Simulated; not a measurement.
# Calculated records

## Gap series from Fe(110) / 4.75 Å vacuum / Fe(110)

The cell holds 24 atoms: 24 Fe. Cell: a = 2.482 Å, b = 2.482 Å, c = 63.342 Å, α = 90.0°, β = 90.0°, γ = 109.5°. It derives from Fe. Regions: left lead, 12 atoms (12 Fe); right lead, 12 atoms (12 Fe). Vacuum lies along c.

| Property | Result |
| --- | --- |
| method | plane-wave DFT, PBEsol, PAW files, collinear spin; density and current solved under bias between two reservoirs (Landauer), atoms on ideal sites; PAW set soft_1 |
| program | unnamed code |
| settings of one run | cutoff 420 eV, 8×8×1 k-mesh, Fermi-Dirac occupations, smearing width 0.1 eV, left face Fe(110), right face Fe(110), gap width 4.75 A, plane to plane, PAW set soft 1, starting moments on Fe, summing to 72 μB |
| cost | 3 runs, 43 min in all on 4 threads of Intel Xeon 6975P-C (Granite Rapids), shared host (the runs of this entry) |
| notes | The run is spin-polarised, with a total moment of 56.37 μB a cell (absolute 58.80). The program’s warnings: xc potential rough in thin density. That is far under a work function; overlap of the surface potentials can’t be assumed to explain it, and resonant states of the two faces may carry the current. One magnetic start was tried, and the two spins conduct in parallel without mixing. |
| I/V at 0.6 V, gap 3.25 Å | 0.2591 G0 per cell |
| I/V at 0.6 V, gap 4.75 Å | 0.06512 G0 per cell |
| I/V at 0.6 V, gap 6.5 Å | 0.007110 G0 per cell |
| decay constant β over all gaps | 1.11 Å⁻¹ |
| decay constant β between the two widest gaps | 1.27 Å⁻¹ |
| apparent barrier ħ²β²/8m from the widest gaps | 1.53 eV |

Between the two widest gaps the current (at 0.6 V) falls by a factor of 3.5 per ångström (β = 1.3 Å⁻¹), an apparent barrier of 1.5 eV. The gaps are counted from plane to plane of nuclei.

[Hosts, paths, dates, database ids (printed as entryN), source tags and the programs' standing remarks are cut or masked in the printed files.]
